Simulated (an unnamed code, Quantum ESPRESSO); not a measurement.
# V(110), 5 layers against a metal electrode, part 2 of 7

Wanted: the capacitance of V(110), 5 layers by the effective screening medium.

Quantum ESPRESSO 7.5; plane-wave DFT, LDA, GBRV ultrasoft pseudopotentials; geometry by the unnamed code with PAW datasets.

So far. Step 2 (Geometry from the unnamed code): The relaxation lowers the energy by 11 meV an atom. Held were the atoms numbered 1, 2 and 3; the forces quoted are those on the free ones.

## (3) Self-consistent run: charge -0.0193 e

ESM with bc3 puts vacuum below and a metal electrode at the cell's upper end, z = c/2, which holds the counter charge and sets the zero of potential. tot_charge counts missing electrons, so a negative value adds electrons. The energies and forces that the log prints for charged cells are not used here.

Level of this step: plane-wave DFT, LDA, GBRV ultrasoft pseudopotentials (Quantum ESPRESSO 7.5).

Contents of q0.in:

```
&control
  prefix = 'q0'
  outdir = './out'
  pseudo_dir = './pseudo'
  calculation = 'scf'
  tprnfor = .true.
/
&system
  ibrav = 0
  nat = 5
  ntyp = 1
  ecutwfc = 40
  ecutrho = 200
  occupations = 'smearing'
  smearing = 'mv'
  degauss = 0.02
  assume_isolated = 'esm'
  esm_bc = 'bc3'
  tot_charge = -0.0193
/
&electrons
  conv_thr = 1e-08
  mixing_beta = 0.4
  electron_maxstep = 120
  mixing_mode = 'local-TF'
/
ATOMIC_SPECIES
  V   50.9415  v_lda_v1.4.uspp.F.UPF
CELL_PARAMETERS angstrom
  2.13546247920000 -1.51000000000000 0.00000000000000
  2.13546247920000 1.51000000000000 0.00000000000000
  0.00000000000000 0.00000000000000 23.54184991670000
ATOMIC_POSITIONS crystal
  V   0.000000000000 0.000000000000 -0.113644579294
  V   0.500000000000 0.500000000000 -0.022935374694
  V   0.000000000000 0.000000000000 0.067773829806
  V   0.500000000000 0.500000000000 0.157086141616
  V   0.000000000000 -0.000000000000 0.241077215668
K_POINTS automatic
  12 12 1 0 0 0
```

Command:

```sh
OMP_NUM_THREADS=1 mpirun -n 4 pw.x -nk 4 -in q0.in > q0.out
```

Output:

```text
Program PWSCF v.7.5 starts
[citation notice left out]

     Parallel version (MPI & OpenMP), running on       4 processor cores
     Number of MPI processes:                 4
     Threads/MPI process:                     1

     MPI processes distributed on     1 nodes
[...]
Current dimensions of program PWSCF are:
     Max number of different atomic species (ntypx) = 10
     Max number of k-points (npk) =  40000
     Max angular momentum in pseudopotentials (lmaxx) =  4
     Message from routine setup:
     using ibrav=0 with symmetry is DISCOURAGED, use correct ibrav instead

     K-points division:     npool     =       4
     Subspace diagonalization in iterative solution of the eigenvalue problem:
     a serial algorithm will be used

     G-vector sticks info
     --------------------
     sticks:   dense  smooth     PW     G-vecs:    dense   smooth      PW
     Sum         367     283     99                48823    34825    6865

     Using Slab Decomposition

     bravais-lattice index     =            0
     lattice parameter (alat)  =       4.9424  a.u.
     unit-cell volume          =    1024.5569 (a.u.)^3
     number of atoms/cell      =            5
     number of atomic types    =            1
     number of electrons       =        65.02
     number of Kohn-Sham states=           39
     kinetic-energy cutoff     =      40.0000  Ry
     charge density cutoff     =     200.0000  Ry
     scf convergence threshold =      1.0E-08
     mixing beta               =       0.4000
     number of iterations used =            8  local-TF  mixing
     Exchange-correlation=  SLA  PZ   NOGX NOGC
                           (   1   1   0   0   0   0   0)

     Effective Screening Medium Method
     =================================
     Boundary Conditions: Vacuum-Slab-Metal
     total charge in unit cell        =  -0.0193
     grid points for fit at edges     =        4

     celldm(1)=   4.942384  celldm(2)=   0.000000  celldm(3)=   0.000000
     celldm(4)=   0.000000  celldm(5)=   0.000000  celldm(6)=   0.000000

     crystal axes: (cart. coord. in units of alat)
               a(1) = (   0.816497  -0.577350   0.000000 )
               a(2) = (   0.816497   0.577350   0.000000 )
               a(3) = (   0.000000   0.000000   9.001254 )

     reciprocal axes: (cart. coord. in units 2 pi/alat)
               b(1) = (  0.612372 -0.866025  0.000000 )
               b(2) = (  0.612372  0.866025 -0.000000 )
               b(3) = ( -0.000000  0.000000  0.111096 )

     PseudoPot. # 1 for V  read from file:
     ./pseudo/v_lda_v1.4.uspp.F.UPF
     Pseudo is Ultrasoft + core correction, Zval = 13.0
     Generated by new atomic code, or converted to UPF format
     Using radial grid of  853 points,  6 beta functions with:
                l(1) =   0
                l(2) =   0
                l(3) =   1
                l(4) =   1
                l(5) =   2
                l(6) =   2
     Q(r) pseudized with  8 coefficients,  rinner =    1.100   1.100   1.100
                                                       1.100   1.100

     atomic species   valence    mass     pseudopotential
     V                13.00    50.94150     V ( 1.00)

      4 Sym. Ops. (no inversion) found

   Cartesian axes

     site n.     atom                  positions (alat units)
         1        V      tau(   1) = (   0.0000000   0.0000000  -1.0229437  )
         2        V      tau(   2) = (   0.8164966   0.0000000  -0.2064471  )
         3        V      tau(   3) = (   0.0000000   0.0000000   0.6100494  )
         4        V      tau(   4) = (   0.8164966   0.0000000   1.4139722  )
         5        V      tau(   5) = (   0.0000000   0.0000000   2.1699972  )

     number of k points=    43  Marzari-Vanderbilt smearing, width (Ry)=  0.0200
                       cart. coord. in units 2pi/alat
        k(    1) = (   0.0000000   0.0000000   0.0000000), wk =   0.0138889
        k(    2) = (   0.0510310   0.0721688   0.0000000), wk =   0.0555556
        k(    3) = (   0.1020621   0.1443376   0.0000000), wk =   0.0555556
        k(    4) = (   0.1530931   0.2165064   0.0000000), wk =   0.0555556
        k(    5) = (   0.2041241   0.2886751   0.0000000), wk =   0.0555556
        k(    6) = (   0.2551552   0.3608439   0.0000000), wk =   0.0555556
        k(    7) = (  -0.3061862  -0.4330127   0.0000000), wk =   0.0277778
        k(    8) = (   0.1020621  -0.0000000   0.0000000), wk =   0.0277778
        k(    9) = (   0.1530931   0.0721688   0.0000000), wk =   0.0555556
        k(   10) = (   0.2041241   0.1443376   0.0000000), wk =   0.0555556
[...]
k(   43) = (  -0.6123724   0.0000000   0.0000000), wk =   0.0138889

     Dense  grid:    48823 G-vectors     FFT dimensions: (  24,  24, 216)

     Smooth grid:    34825 G-vectors     FFT dimensions: (  20,  20, 180)

     Check: negative core charge=   -0.000004

     Initial potential from superposition of free atoms

     starting charge      64.9949, renormalised to      65.0193

     negative rho (up, down):  4.446E-03 0.000E+00
     Starting wfcs are   50 randomized atomic wfcs

     Self-consistent Calculation

     iteration #  1     ecut=    40.00 Ry     beta= 0.40
     Davidson diagonalization with overlap
     ethr =  1.00E-02,  avg # of iterations =  1.7

     negative rho (up, down):  4.818E-03 0.000E+00

     total energy              =    -724.34629279 Ry
     estimated scf accuracy    <      29.65184506 Ry

     iteration #  2     ecut=    40.00 Ry     beta= 0.40
[...]
negative rho (up, down):  4.741E-03 0.000E+00

[...]
total energy              =    -724.74140951 Ry
     estimated scf accuracy    <       2.59198239 Ry

     iteration #  3     ecut=    40.00 Ry     beta= 0.40
[...]
negative rho (up, down):  5.060E-03 0.000E+00

[...]
total energy              =    -725.06546388 Ry
     estimated scf accuracy    <       1.85083186 Ry

     iteration #  4     ecut=    40.00 Ry     beta= 0.40
[...]
negative rho (up, down):  5.183E-03 0.000E+00

[...]
total energy              =    -725.12111556 Ry
     estimated scf accuracy    <       0.73095847 Ry

[...]
negative rho (up, down):  3.687E-03 0.000E+00

[...]
total energy              =    -725.89666035 Ry
     estimated scf accuracy    <      31.90788106 Ry

     iteration # 11     ecut=    40.00 Ry     beta= 0.40
[...]
negative rho (up, down):  4.306E-03 0.000E+00

[...]
total energy              =    -725.68690891 Ry
     estimated scf accuracy    <      12.35437892 Ry

     iteration # 12     ecut=    40.00 Ry     beta= 0.40
[...]
negative rho (up, down):  4.683E-03 0.000E+00

[...]
total energy              =    -726.01812830 Ry
     estimated scf accuracy    <      13.01005208 Ry

[... 28 further iterations ...]
     iteration # 41     ecut=    40.00 Ry     beta= 0.40
[...]
negative rho (up, down):  6.160E-03 0.000E+00

[...]
total energy              =    -725.21920472 Ry
     estimated scf accuracy    <       0.00120844 Ry

     iteration # 42     ecut=    40.00 Ry     beta= 0.40
[...]
negative rho (up, down):  6.234E-03 0.000E+00

[...]
total energy              =    -725.21891401 Ry
     estimated scf accuracy    <       0.00025484 Ry

     iteration # 43     ecut=    40.00 Ry     beta= 0.40
[...]
negative rho (up, down):  6.229E-03 0.000E+00

[...]
total energy              =    -725.21883011 Ry
     estimated scf accuracy    <       0.00000416 Ry

     iteration # 44     ecut=    40.00 Ry     beta= 0.40
[...]
c_bands:  1 eigenvalues not converged
     c_bands:  2 eigenvalues not converged
     c_bands:  3 eigenvalues not converged
     c_bands:  1 eigenvalues not converged
     c_bands:  2 eigenvalues not converged
     c_bands:  1 eigenvalues not converged
[...]
negative rho (up, down):  6.238E-03 0.000E+00

[...]
total energy              =    -725.21895304 Ry
     estimated scf accuracy    <       0.00001319 Ry

     iteration # 45     ecut=    40.00 Ry     beta= 0.40
[...]
c_bands:  1 eigenvalues not converged
[...]
negative rho (up, down):  6.255E-03 0.000E+00

[...]
total energy              =    -725.21870885 Ry
     estimated scf accuracy    <       0.00001836 Ry

     iteration # 46     ecut=    40.00 Ry     beta= 0.40
[...]
negative rho (up, down):  6.271E-03 0.000E+00

[...]
total energy              =    -725.21873129 Ry
     estimated scf accuracy    <       0.00000488 Ry

     iteration # 47     ecut=    40.00 Ry     beta= 0.40
[...]
negative rho (up, down):  6.282E-03 0.000E+00

[...]
total energy              =    -725.21865089 Ry
     estimated scf accuracy    <       0.00000586 Ry

     iteration # 48     ecut=    40.00 Ry     beta= 0.40
[...]
negative rho (up, down):  6.284E-03 0.000E+00

[...]
total energy              =    -725.21867023 Ry
     estimated scf accuracy    <       0.00000059 Ry

     iteration # 49     ecut=    40.00 Ry     beta= 0.40
[...]
c_bands:  2 eigenvalues not converged
[...]
negative rho (up, down):  6.283E-03 0.000E+00

[...]
total energy              =    -725.21867046 Ry
     estimated scf accuracy    <       0.00000011 Ry

     iteration # 50     ecut=    40.00 Ry     beta= 0.40
[...]
c_bands:  2 eigenvalues not converged
[...]
negative rho (up, down):  6.282E-03 0.000E+00

[...]
End of self-consistent calculation

          k = 0.0000 0.0000 0.0000 (  4305 PWs)   bands (ev):

   -66.0295 -66.0054 -65.8917 -65.8176 -65.7367 -40.4881 -40.3924 -40.1403
   -39.9200 -39.9115 -39.8564 -39.7734 -39.7273 -39.7091 -39.6680 -39.6288
   -39.6245 -39.5898 -39.5669 -39.5598  -9.0325  -8.2640  -7.1550  -6.3142
    -5.9999  -3.9760  -3.7273  -3.3070  -3.2295  -3.1094  -2.8567  -2.5917
    -2.4967  -2.4871  -2.4023  -2.1196  -1.8322  -1.3220  -0.8808

          k = 0.0510 0.0722 0.0000 (  4323 PWs)   bands (ev):

   -66.0223 -65.9969 -65.8844 -65.8123 -65.7334 -40.4723 -40.3852 -40.1510
   -39.9587 -39.9270 -39.8664 -39.7737 -39.7493 -39.7334 -39.7015 -39.6480
   -39.6171 -39.6114 -39.5894 -39.5699  -8.8295  -8.0702  -6.9692  -6.1308
    -5.8287  -3.9551  -3.7127  -3.3020  -3.2745  -3.1403  -2.8561  -2.7312
    -2.5960  -2.4404  -2.3518  -2.2903  -1.7641  -1.6944  -0.9465

          k = 0.1021 0.1443 0.0000 (  4328 PWs)   bands (ev):

   -66.0024 -65.9736 -65.8641 -65.7980 -65.7247 -40.4298 -40.3673 -40.1895
   -40.0580 -39.9912 -39.9187 -39.8283 -39.7955 -39.7774 -39.7547 -39.6964
   -39.6718 -39.6354 -39.6002 -39.5759  -8.2525  -7.5323  -6.4753  -5.6448
    -5.3641  -3.9546  -3.7428  -3.3875  -3.3264  -3.2750  -3.0387  -2.8898
    -2.8198  -2.7746  -2.4658  -2.0515  -2.0246  -1.3638  -0.9503

          k = 0.1531 0.2165 0.0000 (  4316 PWs)   bands (ev):

   -65.9752 -65.9411 -65.8354 -65.7781 -65.7145 -40.3870 -40.3476 -40.2669
   -40.1933 -40.1039 -40.0251 -39.9458 -39.8629 -39.8088 -39.7896 -39.7529
   -39.6851 -39.6666 -39.5976 -39.5782  -7.4023  -6.8003  -5.9120  -5.1467
    -4.7918  -4.0311  -3.8333  -3.5034  -3.3560  -3.3013  -3.2308  -3.1998
    -3.0577  -2.9996  -2.9414  -1.5235  -1.4646  -1.0229  -0.9543

          k = 0.2041 0.2887 0.0000 (  4340 PWs)   bands (ev):

   -65.9477 -65.9078 -65.8052 -65.7569 -65.7075 -40.4128 -40.3769 -40.3529
   -40.3135 -40.1765 -40.1556 -40.0256 -39.9111 -39.8414 -39.8251 -39.7775
   -39.6997 -39.6754 -39.5962 -39.5796  -6.4778  -6.1652  -5.6447  -5.1008
    -4.6081  -3.9077  -3.8118  -3.6880  -3.5468  -3.5275  -3.2738  -3.1606
    -2.9625  -2.8165  -2.6250  -0.9841  -0.9183  -0.8230  -0.6401

          k = 0.2552 0.3608 0.0000 (  4367 PWs)   bands (ev):

   -65.9275 -65.8830 -65.7819 -65.7378 -65.7074 -40.4879 -40.4556 -40.4374
   -40.3802 -40.2828 -40.1291 -40.0338 -39.9355 -39.8767 -39.8599 -39.7897
   -39.7137 -39.6733 -39.5933 -39.5820  -5.9022  -5.8249  -5.5717  -5.2338
    -4.7748  -3.9104  -3.8517  -3.7978  -3.7603  -3.7328  -3.2323  -2.9375
    -2.5272  -2.1406  -1.6531  -0.8759  -0.7382  -0.5866  -0.5537

[...]
the Fermi energy is    -2.7977 ev

!    total energy              =    -725.21867513 Ry
     estimated scf accuracy    <          7.5E-09 Ry
     smearing contrib. (-TS)   =       0.00248145 Ry
     internal energy E=F+TS    =    -725.22115658 Ry

     The total energy is F=E-TS. E is the sum of the following terms:
     one-electron contribution =  -74291.77695933 Ry
     hartree contribution      =   37130.35586796 Ry
     xc contribution           =     -96.78629839 Ry
     ewald contribution        =   36532.98623318 Ry

     convergence has been achieved in  50 iterations

     negative rho (up, down):  6.282E-03 0.000E+00

     Forces acting on atoms (cartesian axes, Ry/au):

     atom    1 type  1   force =     0.00000000    0.00000000    0.04216534
     atom    2 type  1   force =     0.00000000    0.00000000   -0.01302106
     atom    3 type  1   force =     0.00000000    0.00000000   -0.00710610
     atom    4 type  1   force =     0.00000000    0.00000000    0.00239328
     atom    5 type  1   force =     0.00000000    0.00000000   -0.02428578

     Total force =     0.050926     Total SCF correction =     0.000341

[...]
=------------------------------------------------------------------------------=
   JOB DONE.
=------------------------------------------------------------------------------=
[...]
```

Hardware: 4 MPI ranks of Arm Neoverse V2, shared host.

Read from the output:

| Item | Value |
| --- | --- |
| Fermi energy | -2.798 eV |
| vacuum line at the lower end of the cell, over the Fermi level | 5.033 eV |
| slope of the potential above | -0.5429 eV/Å |
| vacuum line at the upper end of the cell, over the Fermi level | 2.796 eV |

The potential energy, planar mean oscillates, so the rows of the table below give means over windows of 2.12 Å about each position, cut where the curve ends. Its maxima inside the range that stand out by 2 % of the span (Å: eV): -1.6: -0.685, 0.5: -0.662, 2.6: -0.986, 4.7: -2.05, 8.2: 4.49. Its minima: -2.7: -20.4, -0.5: -20.3, 1.6: -20.1, 3.7: -20.3, 5.7: -20.5.

Electrostatic potential energy of an electron; zero at the Fermi level. Table of potential energy, planar mean by z; means over each step:

| z (Å) | potential energy, planar mean (eV) |
| --- | --- |
| -10.71 | 5.03 |
| -8.59 | 5.03 |
| -6.47 | 5.01 |
| -4.35 | 2.46 |
| -2.23 | -9.83 |
| -0.11 | -9.66 |
| 2.01 | -9.78 |
| 4.13 | -10.5 |
| 6.25 | -8.13 |
| 8.37 | 4.29 |
| 10.49 | 3.49 |

The run needed 50 iterations to bring the estimated error under 1e-08 Ry.

Inside the slab this potential holds the local part of the pseudopotentials, which can be repulsive at the nuclei; only its value in the vacuum has a meaning of its own.

Gauss's law asks for a slope of 180.95 q/A = -0.542 eV/Å in the gap; the run gives -0.543.

(Continued in part 3 of 7.)

[Logs are printed without paths, hosts, clocks, repeated set-up lines and the standing remarks that a program may print on its own settings, such as how far it seeks lower states.]

[Hosts, paths, dates, database ids (printed as entryN), source tags and the programs' standing remarks are cut or masked in the printed files.]

[Maps of the electrostatic potential energy from the unnamed code leave out the sawtooth potential of an applied field or a dipole correction, so their vacuum need not be flat; planar profiles and work functions include it.]
